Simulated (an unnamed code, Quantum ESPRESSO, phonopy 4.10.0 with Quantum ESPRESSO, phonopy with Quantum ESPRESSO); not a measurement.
# CdF2 (P-3m1): what a setting does to phonons from forces, part 2 of 2

Wanted: convergence of finite-displacement phonons of CdF2 (P-3m1).

Quantum ESPRESSO 7.5; DFT LDA, scalar-relativistic, plane waves, JTH PAW pseudopotentials (first level; the others are named where they enter).

So far, highest optical zone-centre mode (no LO-TO term) (cm⁻¹): step 5 (from forces to phonons, cutoff 65 Ry) 316; step 7 (cutoff 20 Ry, k-mesh 6×6×1) 333.

**10. From forces to phonons, cutoff 30 Ry**

Input file phonons.py:

```python
import numpy as np
import phonopy

ph = phonopy.load('phonopy_disp.yaml', produce_fc=False, is_nac=False)
f = np.load('forces.npy')
ph.forces = f - f.mean(axis=1, keepdims=True)
ph.produce_force_constants()
ph.symmetrize_force_constants()
ph.run_qpoints([[0, 0, 0]])
print('THz', np.round(ph.qpoints.frequencies[0], 3))
ph.set_irreps([0, 0, 0], degeneracy_tolerance=0.05)
ph.show_irreps()
```

Launch:

```console
python phonons.py
```

The program printed:

```text
THz [-0.    -0.     0.     7.907  7.907  8.839  8.839  9.462  9.617]

-------------------------------
  Irreducible representations
-------------------------------
q-point: [0. 0. 0.]
Point group: -3m
Point group at q-point: -3m

Original rotation matrices:

     1         2         3         4         5         6
 --------  --------  --------  --------  --------  --------
  1  0  0  -1  0  0   0 -1  0   0  1  0  -1  1  0   1 -1  0
  0  1  0   0 -1  0   1 -1  0  -1  1  0  -1  0  0   1  0  0
  0  0  1   0  0 -1   0  0  1   0  0 -1   0  0  1   0  0 -1

     7         8         9        10        11        12
 --------  --------  --------  --------  --------  --------
[...]
Transformation matrix:

 1.000  0.000  0.000
 0.000  1.000  0.000
 0.000  0.000  1.000

Rotation matrices after transformation matrix:

     E         i        C3        S6        C3        S6
 --------  --------  --------  --------  --------  --------
[...]
C2'       sgd       C2'       sgd       C2'       sgd
 --------  --------  --------  --------  --------  --------
[...]
1  0  0  -1  0  0   0 -1  0   0  1  0  -1  1  0   1 -1  0
  0  0 -1   0  0  1   0  0 -1   0  0  1   0  0 -1   0  0  1

Character table:

  1 (  -0.000): Not found. Try adjusting tolerance value in IRREPS.
    ( 3,   0.0) ( 3, 180.0) ( 0,   0.0) ( 0,   0.0) ( 0,   0.0) ( 0,   0.0)
    ( 1, 180.0) ( 1,   0.0) ( 1, 180.0) ( 1,   0.0) ( 1, 180.0) ( 1,   0.0)

  4 (   7.907): Eg
    ( 2,   0.0) ( 2,   0.0) ( 1, 180.0) ( 1, 180.0) ( 1, 180.0) ( 1, 180.0)
[...]
6 (   8.839): Eu
[...]
8 (   9.462): A2u
[...]
9 (   9.617): A1g
    ( 1,   0.0) ( 1,   0.0) ( 1,   0.0) ( 1,   0.0) ( 1,   0.0) ( 1,   0.0)
    ( 1,   0.0) ( 1,   0.0) ( 1,   0.0) ( 1,   0.0) ( 1,   0.0) ( 1,   0.0)
```

The highest optical mode goes from 316 cm⁻¹ in the first run to 321 cm⁻¹ in the same cell.

**11. The two compared: Quantum ESPRESSO LDA JTH PAW 65 (own cell) and Quantum ESPRESSO LDA JTH PAW 30**

Modes are paired by rank here, not by symmetry.

Worked out from the results:

* root-mean-square difference: 4.93 cm⁻¹
* largest difference: 6.37 cm⁻¹

Mode numbers are those of the first run; the acoustic modes at Γ are left out. Frequencies side by side, by row:

| q (reciprocal lattice) | mode | Quantum ESPRESSO LDA JTH PAW 65 (own cell) (cm⁻¹) | Quantum ESPRESSO LDA JTH PAW 30 (cm⁻¹) |
| --- | --- | --- | --- |
| 0 0 0 | 4 | 257.4 | 263.7 |
| 0 0 0 | 5 | 257.4 | 263.7 |
| 0 0 0 | 6 | 296.5 | 294.8 |
| 0 0 0 | 7 | 296.5 | 294.8 |
| 0 0 0 | 8 | 309.5 | 315.6 |
| 0 0 0 | 9 | 316.2 | 320.8 |

The largest difference on the solved modes is 6.4 cm⁻¹, 2.0 % of the first level's highest frequency, between 257 and 264 cm⁻¹ as paired by rank.

**12. Forces on displaced atoms, cutoff 40 Ry**

Input file forces.py:

```python
import os
import numpy as np
from ase.io import read, write
from ase.calculators.espresso import Espresso, EspressoProfile
from glob import glob

def calculator(label):
    return Espresso(profile=EspressoProfile(command='mpirun -n 4 pw.x -nk 4', pseudo_dir=os.path.abspath('pseudo')), directory=label,
                    pseudopotentials={'Cd': 'Cd.upf', 'F': 'F.upf'}, kpts=(6, 6, 1),
                    input_data=dict(ecutwfc=40.0, ecutrho=200.0, occupations='smearing', smearing='gaussian', degauss=0.002, conv_thr=1e-10,
                                    mixing_beta=0.7, electron_maxstep=200, tprnfor=True, tstress=False, disk_io='none'))

forces = []
for name in sorted(glob('POSCAR-*')):
    atoms = read(name, format='vasp')
    atoms.calc = calculator(name.replace('POSCAR', 'disp'))
    forces.append(atoms.get_forces())
    print(name, 'energy', round(atoms.get_potential_energy(), 6), 'eV  largest force', round(float(abs(forces[-1]).max()), 5), 'eV/A', flush=True)
np.save('forces.npy', np.array(forces))
```

Input file POSCAR:

```
Cd F 
 1.0000000000000000
     3.4426535072587874    0.0000000000000000    0.0000000000000000
    -1.7213267786293933    2.9814253792799481    0.0000000000000000
     0.0000000000000000    0.0000000000000000   20.0000000000000000
 Cd  F  
   1   2
Direct
  0.0000000000000000  0.0000000000000000  0.5000000000000000
  0.3333333333333334  0.6666666666666667  0.5484842000000000
  0.6666666666666666  0.3333333333333334  0.4515158000000001
```

Input file displace.py:

```python
import phonopy
from phonopy.interface.calculator import read_crystal_structure, write_supercells_with_displacements

cell, info = read_crystal_structure('POSCAR', interface_mode='vasp')
ph = phonopy.Phonopy(cell, supercell_matrix=[1, 1, 1], primitive_matrix='P')
ph.generate_displacements(distance=0.02, is_diagonal=False)
write_supercells_with_displacements('vasp', ph.supercell, ph.supercells_with_displacements)
ph.save('phonopy_disp.yaml')
print(len(ph.supercells_with_displacements), 'displaced supercells of', len(ph.supercell), 'atoms')
```

Launch:

```console
python displace.py
python forces.py
```

The program printed:

```text
POSCAR-001 energy -6644.849214 eV  largest force 0.18341 eV/A
POSCAR-002 energy -6644.84896 eV  largest force 0.2086 eV/A
POSCAR-003 energy -6644.850129 eV  largest force 0.09186 eV/A
POSCAR-004 energy -6644.849864 eV  largest force 0.1186 eV/A
POSCAR-005 energy -6644.849853 eV  largest force 0.11911 eV/A
```

The largest force components lie between 0.092 and 0.21 eV/Å.

**13. Force constants by phonopy, cutoff 40 Ry**

phonons.py is that of step 10.

Launch:

```console
python phonons.py
```

The program printed:

```text
THz [-0.     0.     0.     7.693  7.693  8.884  8.884  9.256  9.478]

-------------------------------
  Irreducible representations
-------------------------------
q-point: [0. 0. 0.]
Point group: -3m
Point group at q-point: -3m

Original rotation matrices:

     1         2         3         4         5         6
 --------  --------  --------  --------  --------  --------
  1  0  0  -1  0  0   0 -1  0   0  1  0  -1  1  0   1 -1  0
  0  1  0   0 -1  0   1 -1  0  -1  1  0  -1  0  0   1  0  0
  0  0  1   0  0 -1   0  0  1   0  0 -1   0  0  1   0  0 -1

     7         8         9        10        11        12
 --------  --------  --------  --------  --------  --------
[...]
Transformation matrix:

 1.000  0.000  0.000
 0.000  1.000  0.000
 0.000  0.000  1.000

Rotation matrices after transformation matrix:

     E         i        C3        S6        C3        S6
 --------  --------  --------  --------  --------  --------
[...]
C2'       sgd       C2'       sgd       C2'       sgd
 --------  --------  --------  --------  --------  --------
[...]
1  0  0  -1  0  0   0 -1  0   0  1  0  -1  1  0   1 -1  0
  0  0 -1   0  0  1   0  0 -1   0  0  1   0  0 -1   0  0  1

Character table:

  1 (  -0.000): Not found. Try adjusting tolerance value in IRREPS.
    ( 3,   0.0) ( 3, 180.0) ( 0,   0.0) ( 0,   0.0) ( 0,   0.0) ( 0,   0.0)
    ( 1, 180.0) ( 1,   0.0) ( 1, 180.0) ( 1,   0.0) ( 1, 180.0) ( 1,   0.0)

  4 (   7.693): Eg
    ( 2,   0.0) ( 2,   0.0) ( 1, 180.0) ( 1, 180.0) ( 1, 180.0) ( 1, 180.0)
[...]
6 (   8.884): Eu
[...]
8 (   9.256): A1g
[...]
9 (   9.478): A2u
    ( 1,   0.0) ( 1, 180.0) ( 1,   0.0) ( 1, 180.0) ( 1,   0.0) ( 1, 180.0)
    ( 1, 180.0) ( 1,   0.0) ( 1, 180.0) ( 1,   0.0) ( 1, 180.0) ( 1,   0.0)
```

The highest optical mode goes from 316.2 cm⁻¹ in the first run to 316.1 cm⁻¹ in the same cell.

**14. Side by side: Quantum ESPRESSO LDA JTH PAW 65 (own cell) and Quantum ESPRESSO LDA JTH PAW 40**

Modes are paired by rank here, not by symmetry.

Numbers from this step:

```yaml
root_mean_square_difference: 0.54 cm⁻¹
largest_difference: 0.75 cm⁻¹
```

Mode numbers are those of the first run; the acoustic modes at Γ are left out. Frequencies side by side, by row:

| q (reciprocal lattice) | mode | Quantum ESPRESSO LDA JTH PAW 65 (own cell) (cm⁻¹) | Quantum ESPRESSO LDA JTH PAW 40 (cm⁻¹) |
| --- | --- | --- | --- |
| 0 0 0 | 4 | 257.4 | 256.6 |
| 0 0 0 | 5 | 257.4 | 256.6 |
| 0 0 0 | 6 | 296.5 | 296.3 |
| 0 0 0 | 7 | 296.5 | 296.3 |
| 0 0 0 | 8 | 309.5 | 308.7 |
| 0 0 0 | 9 | 316.2 | 316.1 |

The largest difference on the solved modes is 0.75 cm⁻¹, 0.24 % of the first level's highest frequency.

**15. Forces on displaced atoms, cutoff 50 Ry**

Edit forces.py of step 12 so:

```diff
@@ -9,3 +9,3 @@
                     pseudopotentials={'Cd': 'Cd.upf', 'F': 'F.upf'}, kpts=(6, 6, 1),
-                    input_data=dict(ecutwfc=40.0, ecutrho=200.0, occupations='smearing', smearing='gaussian', degauss=0.002, conv_thr=1e-10,
+                    input_data=dict(ecutwfc=50.0, ecutrho=250.0, occupations='smearing', smearing='gaussian', degauss=0.002, conv_thr=1e-10,
                                     mixing_beta=0.7, electron_maxstep=200, tprnfor=True, tstress=False, disk_io='none'))
```

POSCAR is that of step 12.

displace.py is that of step 12.

Launch:

```console
python displace.py
python forces.py
```

The program printed:

```text
POSCAR-001 energy -6644.876633 eV  largest force 0.18326 eV/A
POSCAR-002 energy -6644.876379 eV  largest force 0.20851 eV/A
POSCAR-003 energy -6644.877546 eV  largest force 0.09189 eV/A
POSCAR-004 energy -6644.877294 eV  largest force 0.11809 eV/A
POSCAR-005 energy -6644.877262 eV  largest force 0.11946 eV/A
```

The largest force components lie between 0.092 and 0.21 eV/Å.

**16. From forces to phonons, cutoff 50 Ry**

phonons.py is that of step 13.

Launch:

```console
python phonons.py
```

The program printed:

```text
THz [-0.    -0.     0.     7.698  7.698  8.881  8.881  9.254  9.475]

-------------------------------
  Irreducible representations
-------------------------------
q-point: [0. 0. 0.]
Point group: -3m
Point group at q-point: -3m

Original rotation matrices:

     1         2         3         4         5         6
 --------  --------  --------  --------  --------  --------
  1  0  0  -1  0  0   0 -1  0   0  1  0  -1  1  0   1 -1  0
  0  1  0   0 -1  0   1 -1  0  -1  1  0  -1  0  0   1  0  0
  0  0  1   0  0 -1   0  0  1   0  0 -1   0  0  1   0  0 -1

     7         8         9        10        11        12
 --------  --------  --------  --------  --------  --------
[...]
Transformation matrix:

 1.000  0.000  0.000
 0.000  1.000  0.000
 0.000  0.000  1.000

Rotation matrices after transformation matrix:

     E         i        C3        S6        C3        S6
 --------  --------  --------  --------  --------  --------
[...]
C2'       sgd       C2'       sgd       C2'       sgd
 --------  --------  --------  --------  --------  --------
[...]
1  0  0  -1  0  0   0 -1  0   0  1  0  -1  1  0   1 -1  0
  0  0 -1   0  0  1   0  0 -1   0  0  1   0  0 -1   0  0  1

Character table:

  1 (  -0.000): Not found. Try adjusting tolerance value in IRREPS.
    ( 3,   0.0) ( 3, 180.0) ( 0,   0.0) ( 0,   0.0) ( 0,   0.0) ( 0,   0.0)
    ( 1, 180.0) ( 1,   0.0) ( 1, 180.0) ( 1,   0.0) ( 1, 180.0) ( 1,   0.0)

  4 (   7.698): Eg
    ( 2,   0.0) ( 2,   0.0) ( 1, 180.0) ( 1, 180.0) ( 1, 180.0) ( 1, 180.0)
[...]
6 (   8.881): Eu
[...]
8 (   9.254): A1g
[...]
9 (   9.475): A2u
    ( 1,   0.0) ( 1, 180.0) ( 1,   0.0) ( 1, 180.0) ( 1,   0.0) ( 1, 180.0)
    ( 1, 180.0) ( 1,   0.0) ( 1, 180.0) ( 1,   0.0) ( 1, 180.0) ( 1,   0.0)
```

The highest optical mode goes from 316.2 cm⁻¹ in the first run to 316.0 cm⁻¹ in the same cell.

**17. The two compared: Quantum ESPRESSO LDA JTH PAW 65 (own cell) and Quantum ESPRESSO LDA JTH PAW 50**

Modes are paired by rank here, not by symmetry.

Worked out from the results:

| Quantity | Value |
| --- | --- |
| root-mean-square difference | 0.5 cm⁻¹ |
| largest difference | 0.8 cm⁻¹ |

Mode numbers are those of the first run; the acoustic modes at Γ are left out. Frequencies side by side, by row:

| q (reciprocal lattice) | mode | Quantum ESPRESSO LDA JTH PAW 65 (own cell) (cm⁻¹) | Quantum ESPRESSO LDA JTH PAW 50 (cm⁻¹) |
| --- | --- | --- | --- |
| 0 0 0 | 4 | 257.4 | 256.8 |
| 0 0 0 | 5 | 257.4 | 256.8 |
| 0 0 0 | 6 | 296.5 | 296.2 |
| 0 0 0 | 7 | 296.5 | 296.2 |
| 0 0 0 | 8 | 309.5 | 308.7 |
| 0 0 0 | 9 | 316.2 | 316 |

The largest difference on the solved modes is 0.80 cm⁻¹, 0.25 % of the first level's highest frequency.

**18. The ladder**

Results are set side by side.

Optical modes at the zone centre, no LO-TO term. Levels:

| level | volume (Å³/atom) | highest (cm⁻¹) | median (cm⁻¹) | lowest optical (cm⁻¹) | imaginary modes |
| --- | --- | --- | --- | --- | --- |
| Quantum ESPRESSO LDA JTH PAW 65 (own cell) | 68.43 | 316.2 | 296.5 | 257.4 | 0 |
| Quantum ESPRESSO LDA JTH PAW 20 | 68.43 | 333.4 | 325.7 | 285.7 | 0 |
| Quantum ESPRESSO LDA JTH PAW 30 | 68.43 | 320.8 | 294.8 | 263.7 | 0 |
| Quantum ESPRESSO LDA JTH PAW 40 | 68.43 | 316.1 | 296.3 | 256.6 | 0 |
| Quantum ESPRESSO LDA JTH PAW 50 | 68.43 | 316 | 296.2 | 256.8 | 0 |

The highest mode spans 316.0 to 333.4 cm⁻¹ over the rows.

**19. What came out**

```
space group after relaxation                                                : P-3m1
highest and lowest optical mode, Quantum ESPRESSO LDA JTH PAW 65 (own cell) : 316 and 257 cm⁻¹
highest and lowest optical mode, Quantum ESPRESSO LDA JTH PAW 20            : 333 and 286 cm⁻¹
highest and lowest optical mode, Quantum ESPRESSO LDA JTH PAW 30            : 321 and 264 cm⁻¹
highest and lowest optical mode, Quantum ESPRESSO LDA JTH PAW 40            : 316 and 257 cm⁻¹
highest and lowest optical mode, Quantum ESPRESSO LDA JTH PAW 50            : 316 and 257 cm⁻¹
highest optical zone-centre mode (no LO-TO term) (first level)              : 316.2 cm⁻¹
```

What this shows: Of the settings tried, Quantum ESPRESSO LDA JTH PAW 40 and Quantum ESPRESSO LDA JTH PAW 50 hold all modes within 3 cm⁻¹ of the first run, whose highest mode lies at 316 cm⁻¹. With Quantum ESPRESSO LDA the optical modes of CdF2 at the zone centre run from 257 to 316 cm⁻¹, so it is stable at Γ. No row of the table has an imaginary mode at the zone centre; other wavevectors were not solved. Against the first run, Quantum ESPRESSO LDA JTH PAW 40 comes nearest (0.8 cm⁻¹ at most) and Quantum ESPRESSO LDA JTH PAW 20 is farthest (29.2 cm⁻¹). The first run is the reference of this series, not a converged limit; all members share its relaxed cell. These are harmonic frequencies at zero temperature: anharmonic shifts and linewidths and thermal expansion are left out. The sheet is repeated along c with vacuum between and no cut of the Coulomb interaction. The unnamed code's run uses PAW files made for PBE under another functional. The sheet was typed on a prototype.

[Host names and launcher messages were left out of these logs when they were recorded.]

[Logs are printed without paths, hosts, clocks, repeated set-up lines and the standing remarks that a program may print on its own settings, such as how far it seeks lower states.]

[Hosts, paths, dates, database ids (printed as entryN), source tags and the programs' standing remarks are cut or masked in the printed files.]
